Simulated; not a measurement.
# Molecular dynamics of twisted fluorographene monolayer on bilayer, 27.80° (156 atoms), part 2 of 3

Aim: follow twisted fluorographene monolayer on bilayer, 27.80° (156 atoms) for a short time with forces from DFT, then look at structure and electrons in the last frame.

Kohn-Sham DFT, RPBE+D4, PAW (set soft_2), plane waves.

The cell: 78 C and 78 F. Only the Γ point is sampled, in a cell whose shortest periodic width is 8 Å.

So far. Step 2 (Single point at the start): The r.m.s. force component of 0.40 eV/Å sets the starting point.

## 3. Dynamics started at 400 K

A Langevin thermostat couples each atom to a heat bath, at the price of damped dynamics. The time step is 1.0 fs.

Contents of input.yaml:

```yaml
crystal:
  lattice:
    - [9.3744, 0.0, 0.0]
    - [-4.6872, 8.11847, 0.0]
    - [0.0, 0.0, 31.44]
  atoms:
    [... the 156 atom lines of step 2 ...]
kpoints:
  mp_grid: { grid: [1, 1, 1] }
hamiltonian:
  xc: rpbe
  dispersion: d4
scf:
  occupations: { method: fixed }
output:
  forces: true
md:
  timestep: 1.0
  n_steps: 100
  ensemble: nvt_langevin
  temperature: 400
  initial_velocities: maxwell_boltzmann
  seed: 9065
```

Launch:

```sh
$ dft run input.yaml --threads 4 --pin off --max-ram 8192MiB --backend cpu --events-out ev --progress --plain --runs-dir out
```

Numbers of over 12 decimals in the logs are rounded to 6 here.

The program printed:

```text
Warning: md: disabling space-group detection — thermal motion breaks the input geometry's symmetry, so no spatial operation reduces the k-mesh or symmetrises the density; time reversal is kept, so that k and −k are solved as one point where they differ and the mesh holds both, and exact exchange and, on two spinor components, a DFT+U term hold to it where the run has them: [...]
[...]
Crystal: 156 atoms, lattice volume = 2392.766 Å³
Basis set: ecut = 420 eV, 46761 PW (Γ), exchange–correlation on 128×128×432 points (8 copies of the dense FFT grid, shifted against one another)
Bands: 585, of which v1, the nominal top of the filled ones, is band 429 counted from 1 (428 counted from 0)
Symmetry: 1 space group operations
k-points: 1
[...]
SCF iter   1: F=—  HF=-82834.834488 eV  |F-HF|=—  |Δ(HF+E_count)|=         —  Δρ=8.31e-3  dr2=7.60e-1  ethr=1.77e-3  ⟨swp⟩=6.0  Hψ=2150  notcnv=0  defer=154
[...]
SCF iter   9: F=-82834.680482 eV  HF=-82834.680482 eV  |F-HF|=3.16e-9  |Δ(HF+E_count)|=   6.82e-8  Δρ=1.31e-6  dr2=3.99e-8  ethr=1.17e-11  ⟨swp⟩=4.0  Hψ=1777  notcnv=0
SCF 1 converged in 9 iterations: F = -82834.680482 eV  dr2 = 3.99e-8
[...]
md step     0: t =     0.00 fs  T =   397.4 K  F+E_penalty+E_count = -82834.68048159 eV  E_kin = 8.014120 eV  (9 SCF iters)
[... from here on, the SCF cycles and remarks between the steps are left out ...]
md step     1: t =     1.00 fs  T =   389.6 K  F+E_penalty+E_count = -82834.51975651 eV  E_kin = 7.856637 eV  (8 SCF iters)
md step     2: t =     2.00 fs  T =   371.0 K  F+E_penalty+E_count = -82834.08945646 eV  E_kin = 7.480584 eV  (8 SCF iters)
md step     3: t =     3.00 fs  T =   342.3 K  F+E_penalty+E_count = -82833.46047898 eV  E_kin = 6.901693 eV  (8 SCF iters)
md step     4: t =     4.00 fs  T =   310.6 K  F+E_penalty+E_count = -82832.72961237 eV  E_kin = 6.262266 eV  (7 SCF iters)
md step     5: t =     5.00 fs  T =   272.9 K  F+E_penalty+E_count = -82831.99642600 eV  E_kin = 5.503341 eV  (6 SCF iters)
md step     6: t =     6.00 fs  T =   243.3 K  F+E_penalty+E_count = -82831.36324586 eV  E_kin = 4.905999 eV  (5 SCF iters)
md step     7: t =     7.00 fs  T =   226.8 K  F+E_penalty+E_count = -82830.89970858 eV  E_kin = 4.574251 eV  (5 SCF iters)
md step     8: t =     8.00 fs  T =   217.9 K  F+E_penalty+E_count = -82830.63115836 eV  E_kin = 4.394728 eV  (6 SCF iters)
md step     9: t =     9.00 fs  T =   213.5 K  F+E_penalty+E_count = -82830.55290274 eV  E_kin = 4.304242 eV  (6 SCF iters)
md step    10: t =    10.00 fs  T =   226.3 K  F+E_penalty+E_count = -82830.63117440 eV  E_kin = 4.563031 eV  (7 SCF iters)
md step    11: t =    11.00 fs  T =   237.9 K  F+E_penalty+E_count = -82830.80917825 eV  E_kin = 4.796859 eV  (5 SCF iters)
md step    12: t =    12.00 fs  T =   254.4 K  F+E_penalty+E_count = -82831.01319172 eV  E_kin = 5.129256 eV  (5 SCF iters)
md step    13: t =    13.00 fs  T =   273.1 K  F+E_penalty+E_count = -82831.17898258 eV  E_kin = 5.507215 eV  (5 SCF iters)
md step    14: t =    14.00 fs  T =   269.3 K  F+E_penalty+E_count = -82831.24679938 eV  E_kin = 5.429916 eV  (5 SCF iters)
md step    15: t =    15.00 fs  T =   272.1 K  F+E_penalty+E_count = -82831.17733494 eV  E_kin = 5.485847 eV  (6 SCF iters)
md step    16: t =    16.00 fs  T =   259.4 K  F+E_penalty+E_count = -82830.97191828 eV  E_kin = 5.231585 eV  (5 SCF iters)
md step    17: t =    17.00 fs  T =   250.3 K  F+E_penalty+E_count = -82830.65804158 eV  E_kin = 5.047831 eV  (5 SCF iters)
md step    18: t =    18.00 fs  T =   227.5 K  F+E_penalty+E_count = -82830.27207254 eV  E_kin = 4.587399 eV  (5 SCF iters)
md step    19: t =    19.00 fs  T =   211.9 K  F+E_penalty+E_count = -82829.86342859 eV  E_kin = 4.272120 eV  (5 SCF iters)
md step    20: t =    20.00 fs  T =   199.8 K  F+E_penalty+E_count = -82829.49533511 eV  E_kin = 4.029515 eV  (7 SCF iters)
md step    21: t =    21.00 fs  T =   193.2 K  F+E_penalty+E_count = -82829.23328927 eV  E_kin = 3.895101 eV  (5 SCF iters)
md step    22: t =    22.00 fs  T =   191.2 K  F+E_penalty+E_count = -82829.10541384 eV  E_kin = 3.854985 eV  (6 SCF iters)
md step    23: t =    23.00 fs  T =   197.4 K  F+E_penalty+E_count = -82829.11122654 eV  E_kin = 3.981072 eV  (5 SCF iters)
md step    24: t =    24.00 fs  T =   204.3 K  F+E_penalty+E_count = -82829.23485001 eV  E_kin = 4.119562 eV  (5 SCF iters)
md step    25: t =    25.00 fs  T =   223.9 K  F+E_penalty+E_count = -82829.45455853 eV  E_kin = 4.514152 eV  (6 SCF iters)
md step    26: t =    26.00 fs  T =   242.3 K  F+E_penalty+E_count = -82829.69543872 eV  E_kin = 4.886185 eV  (6 SCF iters)
md step    27: t =    27.00 fs  T =   257.6 K  F+E_penalty+E_count = -82829.88997418 eV  E_kin = 5.194494 eV  (6 SCF iters)
md step    28: t =    28.00 fs  T =   266.8 K  F+E_penalty+E_count = -82830.00296094 eV  E_kin = 5.379155 eV  (5 SCF iters)
md step    29: t =    29.00 fs  T =   264.7 K  F+E_penalty+E_count = -82830.01340927 eV  E_kin = 5.337304 eV  (5 SCF iters)
md step    30: t =    30.00 fs  T =   261.1 K  F+E_penalty+E_count = -82829.92585540 eV  E_kin = 5.265277 eV  (8 SCF iters)
md step    31: t =    31.00 fs  T =   260.1 K  F+E_penalty+E_count = -82829.75395458 eV  E_kin = 5.244101 eV  (5 SCF iters)
md step    32: t =    32.00 fs  T =   257.3 K  F+E_penalty+E_count = -82829.51928081 eV  E_kin = 5.187860 eV  (5 SCF iters)
md step    33: t =    33.00 fs  T =   238.5 K  F+E_penalty+E_count = -82829.27238504 eV  E_kin = 4.809922 eV  (5 SCF iters, 3 dispersion substeps)
md step    34: t =    34.00 fs  T =   237.3 K  F+E_penalty+E_count = -82829.05959385 eV  E_kin = 4.785738 eV  (5 SCF iters, 3 dispersion substeps)
md step    35: t =    35.00 fs  T =   227.9 K  F+E_penalty+E_count = -82828.90460684 eV  E_kin = 4.596244 eV  (5 SCF iters, 3 dispersion substeps)
md step    36: t =    36.00 fs  T =   223.7 K  F+E_penalty+E_count = -82828.83815630 eV  E_kin = 4.510195 eV  (5 SCF iters, 3 dispersion substeps)
md step    37: t =    37.00 fs  T =   227.0 K  F+E_penalty+E_count = -82828.84844920 eV  E_kin = 4.577819 eV  (6 SCF iters, 3 dispersion substeps)
md step    38: t =    38.00 fs  T =   236.0 K  F+E_penalty+E_count = -82828.92848422 eV  E_kin = 4.759739 eV  (5 SCF iters, 3 dispersion substeps)
md step    39: t =    39.00 fs  T =   248.8 K  F+E_penalty+E_count = -82829.09286878 eV  E_kin = 5.016263 eV  (6 SCF iters, 3 dispersion substeps)
md step    40: t =    40.00 fs  T =   269.2 K  F+E_penalty+E_count = -82829.32429108 eV  E_kin = 5.429176 eV  (8 SCF iters, 3 dispersion substeps)
md step    41: t =    41.00 fs  T =   281.0 K  F+E_penalty+E_count = -82829.57940963 eV  E_kin = 5.666127 eV  (5 SCF iters, 3 dispersion substeps)
md step    42: t =    42.00 fs  T =   297.5 K  F+E_penalty+E_count = -82829.82647702 eV  E_kin = 5.999479 eV  (5 SCF iters, 3 dispersion substeps)
md step    43: t =    43.00 fs  T =   313.6 K  F+E_penalty+E_count = -82830.03436981 eV  E_kin = 6.323408 eV  (5 SCF iters, 3 dispersion substeps)
md step    44: t =    44.00 fs  T =   325.9 K  F+E_penalty+E_count = -82830.16985808 eV  E_kin = 6.572037 eV  (5 SCF iters, 3 dispersion substeps)
md step    45: t =    45.00 fs  T =   334.1 K  F+E_penalty+E_count = -82830.21617827 eV  E_kin = 6.737032 eV  (6 SCF iters, 3 dispersion substeps)
md step    46: t =    46.00 fs  T =   333.6 K  F+E_penalty+E_count = -82830.17314973 eV  E_kin = 6.727118 eV  (6 SCF iters, 3 dispersion substeps)
md step    47: t =    47.00 fs  T =   337.2 K  F+E_penalty+E_count = -82830.04255800 eV  E_kin = 6.799652 eV  (6 SCF iters, 3 dispersion substeps)
md step    48: t =    48.00 fs  T =   329.2 K  F+E_penalty+E_count = -82829.85369558 eV  E_kin = 6.637616 eV  (6 SCF iters, 3 dispersion substeps)
md step    49: t =    49.00 fs  T =   319.9 K  F+E_penalty+E_count = -82829.64222989 eV  E_kin = 6.450816 eV  (5 SCF iters, 3 dispersion substeps)
md step    50: t =    50.00 fs  T =   307.2 K  F+E_penalty+E_count = -82829.43835104 eV  E_kin = 6.193647 eV  (8 SCF iters, 3 dispersion substeps)
md step    51: t =    51.00 fs  T =   302.1 K  F+E_penalty+E_count = -82829.28331457 eV  E_kin = 6.092103 eV  (6 SCF iters, 3 dispersion substeps)
md step    52: t =    52.00 fs  T =   300.9 K  F+E_penalty+E_count = -82829.18664998 eV  E_kin = 6.067357 eV  (5 SCF iters, 3 dispersion substeps)
md step    53: t =    53.00 fs  T =   305.1 K  F+E_penalty+E_count = -82829.12488883 eV  E_kin = 6.152548 eV  (6 SCF iters, 3 dispersion substeps)
md step    54: t =    54.00 fs  T =   308.3 K  F+E_penalty+E_count = -82829.09040643 eV  E_kin = 6.216406 eV  (5 SCF iters, 3 dispersion substeps)
md step    55: t =    55.00 fs  T =   308.4 K  F+E_penalty+E_count = -82829.08306878 eV  E_kin = 6.218921 eV  (5 SCF iters, 3 dispersion substeps)
md step    56: t =    56.00 fs  T =   308.4 K  F+E_penalty+E_count = -82829.10162137 eV  E_kin = 6.219757 eV  (6 SCF iters, 3 dispersion substeps)
[...]
md step    93: t =    93.00 fs  T =   353.0 K  F+E_penalty+E_count = -82828.78748567 eV  E_kin = 7.117543 eV  (6 SCF iters, 3 dispersion substeps)
md step    94: t =    94.00 fs  T =   330.8 K  F+E_penalty+E_count = -82828.48948888 eV  E_kin = 6.671026 eV  (5 SCF iters, 3 dispersion substeps)
md step    95: t =    95.00 fs  T =   318.9 K  F+E_penalty+E_count = -82828.15824603 eV  E_kin = 6.430016 eV  (5 SCF iters, 3 dispersion substeps)
md step    96: t =    96.00 fs  T =   301.4 K  F+E_penalty+E_count = -82827.84714281 eV  E_kin = 6.078478 eV  (6 SCF iters, 3 dispersion substeps)
md step    97: t =    97.00 fs  T =   289.1 K  F+E_penalty+E_count = -82827.61479142 eV  E_kin = 5.830196 eV  (6 SCF iters, 3 dispersion substeps)
md step    98: t =    98.00 fs  T =   284.2 K  F+E_penalty+E_count = -82827.50654762 eV  E_kin = 5.730180 eV  (6 SCF iters, 3 dispersion substeps)
md step    99: t =    99.00 fs  T =   291.1 K  F+E_penalty+E_count = -82827.52711437 eV  E_kin = 5.870539 eV  (5 SCF iters, 3 dispersion substeps)
md step   100: t =   100.00 fs  T =   302.0 K  F+E_penalty+E_count = -82827.64758741 eV  E_kin = 6.089736 eV  (8 SCF iters, 3 dispersion substeps)
SCF converged after 8 iterations
Free energy (F): -82827.647587 eV
[...]
Internal energy: -82827.647587 eV  (E = F + TS)
E sigma→0 (E₀):  -82827.647587 eV
Fermi energy:    -0.431649 eV
[...]
--- Forces (eV/Å), atoms counted from 1 ---
  atom   1  C     -1.58842951     0.70313564    -1.41783040
  atom   2  C      0.80373846     0.97036156     1.73786490
  atom   3  F      0.58748032    -0.29992821     1.03604705
  atom   4  F     -0.15334097    -0.11132687    -0.20379066
  atom   5  C      1.70442607     1.22841396    -0.83320031
  atom   6  C     -0.09345416    -0.81752067     1.05218185
  atom   7  F      0.12019009     0.26080864     1.11401235
  atom   8  F      0.01378623    -0.25722944    -0.64108005
  atom   9  C      0.35934297    -2.91342079    -1.27330125
  atom  10  C      0.66711426     1.65496887    -1.17098591
  atom  11  F     -0.20295644     0.55624605     1.12385478
  atom  12  F     -0.05479040    -0.81452235     0.57980987
  atom  13  C      0.66377519    -0.47884552    -0.57256848
  atom  14  C      2.10242592     1.59757226     1.03884658
[...]
atom 155  F      0.08206425     0.81167650    -1.35885892
  atom 156  F      0.48127493    -1.09409022     1.27374283
  max |Σ_I F_I| component: 2.33e-4 eV/Å
--- MD trajectory: 100 steps, t = 0.0 → 100.0 fs ---
  final state: T = 302.0 K   F+E_penalty+E_count = -82827.64758741 eV   E_kin = 6.089736 eV
```

The job ended after 37 min (4 threads of Arm Neoverse V2, shared host; peak memory 3.5 GiB).

The program notes that it switched symmetry off.

Rows from the run:

| time (fs) | T (K) | potential (meV/atom) |
| --- | --- | --- |
| 0.0 | 397 | 0.0 |
| 7.0 | 227 | 24.2 |
| 13.0 | 273 | 22.4 |
| 20.0 | 200 | 33.2 |
| 27.0 | 258 | 30.7 |
| 33.0 | 239 | 34.7 |
| 40.0 | 269 | 34.3 |
| 47.0 | 337 | 29.7 |
| 53.0 | 305 | 35.6 |
| 60.0 | 318 | 34.5 |
| 67.0 | 341 | 34.9 |
| 73.0 | 345 | 34.2 |
| 80.0 | 292 | 41.4 |
| 87.0 | 325 | 40.0 |
| 93.0 | 353 | 37.8 |
| 100.0 | 302 | 45.1 |

Mean square displacement from the first frame to the last: C 0.012 Å², F 0.020 Å².

Mean square displacement against time lag:

| time lag (fs) | C (Å²) | F (Å²) |
| --- | --- | --- |
| 1.0 | 6.4e-5 | 3.6e-5 |
| 3.0 | 5.6e-4 | 3.2e-4 |
| 5.0 | 0.00147 | 8.6e-4 |
| 7.0 | 0.00266 | 0.00163 |
| 9.0 | 0.00397 | 0.00260 |
| 11.0 | 0.00526 | 0.00374 |
| 13.0 | 0.00636 | 0.00500 |
| 15.0 | 0.00720 | 0.00635 |
| 17.0 | 0.00771 | 0.00777 |
| 19.0 | 0.00792 | 0.00923 |
| 21.0 | 0.00789 | 0.0107 |
| 23.0 | 0.00771 | 0.0122 |
| 25.0 | 0.00750 | 0.0137 |
| 27.0 | 0.00737 | 0.0151 |
| 29.0 | 0.00739 | 0.0165 |
| 31.0 | 0.00759 | 0.0179 |
| 33.0 | 0.00796 | 0.0192 |
| 35.0 | 0.00848 | 0.0205 |
| 37.0 | 0.00907 | 0.0217 |
| 39.0 | 0.00966 | 0.0228 |
| 41.0 | 0.0102 | 0.0239 |
| 43.0 | 0.0106 | 0.0248 |
| 45.0 | 0.0109 | 0.0256 |
| 47.0 | 0.0109 | 0.0263 |
| 50.0 | 0.0108 | 0.0272 |

Over the second half of 100 fs the temperature averages 321 K with swings of 23 K r.m.s. From first frame to last F has the largest mean square displacement, 0.020 Å² at the end; the farthest move is 0.25 Å. The mean temperature of 321 K lies well off the 400 K of the input, so the thermostat hasn't yet brought the run to equilibrium. The run spans 0.10 ps, too short for its means to be equilibrium values.

## 4. Structure statistics late in the run

The g(r) is a mean over the second half; what follows it is taken at the last frame.

Bonds before and after, by the cutoffs listed below:

| pair | bonds before | bonds after | mean before (Å) | mean after (Å) | spread before (Å) | spread after (Å) |
| --- | --- | --- | --- | --- | --- | --- |
| C-C | 117 | 117 | 1.578 | 1.578 | 0.015 | 0.043 |
| C-F | 78 | 78 | 1.377 | 1.384 | 0.014 | 0.034 |

Mean of 14 frames; normalised to the volume that the atoms fill. Pair distribution functions g(r), in bins of 0.1 Å:

| r (Å) | total | C-C | C-F | F-F |
| --- | --- | --- | --- | --- |
| 1.25 | 0.01 | 0.00 | 0.02 | 0.00 |
| 1.35 | 2.81 | 0.00 | 5.61 | 0.00 |
| 1.45 | 0.89 | 0.39 | 1.58 | 0.00 |
| 1.55 | 2.81 | 11.20 | 0.01 | 0.00 |
| 1.65 | 1.21 | 4.82 | 0.00 | 0.00 |
| 1.75 | 0.01 | 0.05 | 0.00 | 0.00 |
| 1.85 | 0.00 | 0.00 | 0.00 | 0.00 |
| 1.95 | 0.00 | 0.00 | 0.00 | 0.00 |
| 2.05 | 0.00 | 0.00 | 0.00 | 0.00 |
| 2.15 | 0.00 | 0.00 | 0.00 | 0.00 |
| 2.25 | 0.15 | 0.00 | 0.31 | 0.00 |
| 2.35 | 1.74 | 0.00 | 3.39 | 0.18 |
| 2.45 | 2.00 | 0.05 | 3.17 | 1.62 |
| 2.55 | 2.79 | 6.11 | 0.28 | 4.48 |
| 2.65 | 2.56 | 5.88 | 0.01 | 4.34 |
| 2.75 | 0.54 | 0.14 | 0.29 | 1.45 |
| 2.85 | 1.32 | 0.00 | 2.54 | 0.21 |
| 2.95 | 2.58 | 0.84 | 4.64 | 0.18 |
| 3.05 | 1.77 | 3.12 | 1.90 | 0.17 |
| 3.15 | 0.29 | 0.48 | 0.13 | 0.44 |
| 3.25 | 0.21 | 0.01 | 0.01 | 0.81 |
| 3.35 | 0.15 | 0.00 | 0.14 | 0.33 |
| 3.45 | 0.62 | 0.00 | 0.98 | 0.52 |
| 3.55 | 1.23 | 0.00 | 1.46 | 1.99 |
| 3.65 | 0.62 | 0.00 | 0.65 | 1.16 |
| 3.75 | 0.07 | 0.00 | 0.06 | 0.16 |
| 3.85 | 0.06 | 0.07 | 0.01 | 0.16 |
| 3.95 | 0.65 | 2.42 | 0.00 | 0.18 |
| 4.05 | 0.71 | 2.57 | 0.00 | 0.27 |
| 4.15 | 0.16 | 0.07 | 0.04 | 0.47 |
| 4.25 | 0.43 | 0.00 | 0.58 | 0.57 |
| 4.35 | 1.37 | 0.05 | 1.99 | 1.46 |
| 4.45 | 2.00 | 1.89 | 1.92 | 2.27 |
| 4.55 | 1.46 | 2.03 | 0.99 | 1.85 |
| 4.65 | 1.04 | 0.09 | 1.66 | 0.76 |
| 4.75 | 0.93 | 0.00 | 1.70 | 0.33 |
| 4.85 | 0.47 | 0.00 | 0.66 | 0.56 |
| 4.95 | 0.45 | 0.00 | 0.52 | 0.74 |
| 5.05 | 0.60 | 0.05 | 0.44 | 1.45 |
| 5.15 | 1.23 | 1.48 | 0.40 | 2.65 |
| 5.25 | 1.22 | 1.47 | 0.88 | 1.64 |
| 5.35 | 1.07 | 0.71 | 1.46 | 0.66 |
| 5.45 | 1.08 | 1.86 | 1.18 | 0.12 |
| 5.55 | 0.40 | 0.28 | 0.63 | 0.07 |

Bonds by pair of elements; cutoffs follow the first minimum of g(r), held within bounds set by covalent radii, and pairs that aren't listed don't count as bonded:

| pair A-B | cutoff (Å) | bonds | mean length (Å) | spread (Å) | shortest (Å) | B about A | A about B |
| --- | --- | --- | --- | --- | --- | --- | --- |
| C-C | 1.85 | 117 | 1.58 | 0.043 | 1.47 | 3 | 3 |
| C-F | 1.62 | 78 | 1.38 | 0.034 | 1.33 | 1 | 1 |

How many atoms have how many bonded neighbours:

| element | mean | 1 | 4 |
| --- | --- | --- | --- |
| C | 4 | 0 | 78 |
| F | 1 | 78 | 0 |

Bond angles, per cent of each kind in bins of 5°:

| angle (°) | C-C-C | C-C-F |
| --- | --- | --- |
| 95–100 | 0.0 | 1.7 |
| 100–105 | 0.0 | 21.4 |
| 105–110 | 34.2 | 47.9 |
| 110–115 | 59.8 | 26.9 |
| 115–120 | 6.0 | 2.1 |

Bond angles (no mean is given where the spread exceeds 20°):

| angle | count | mean (°) | spread (°) |
| --- | --- | --- | --- |
| C-C-C | 234 | 111 | 2.4 |
| C-C-F | 234 | 108 | 3.6 |

Counting bonds as in the table, all C atoms have 4 and all F atoms have 1 bonded neighbour. The C-C-C angle averages 111° with a spread of 2°.

(Part 2 of 3 ends here.)

[Logs are printed without paths, hosts, clocks, repeated set-up lines and the standing remarks that a program may print on its own settings, such as how far it seeks lower states.]

[Hosts, paths, dates, database ids (printed as entryN), source tags and the programs' standing remarks are cut or masked in the printed files.]
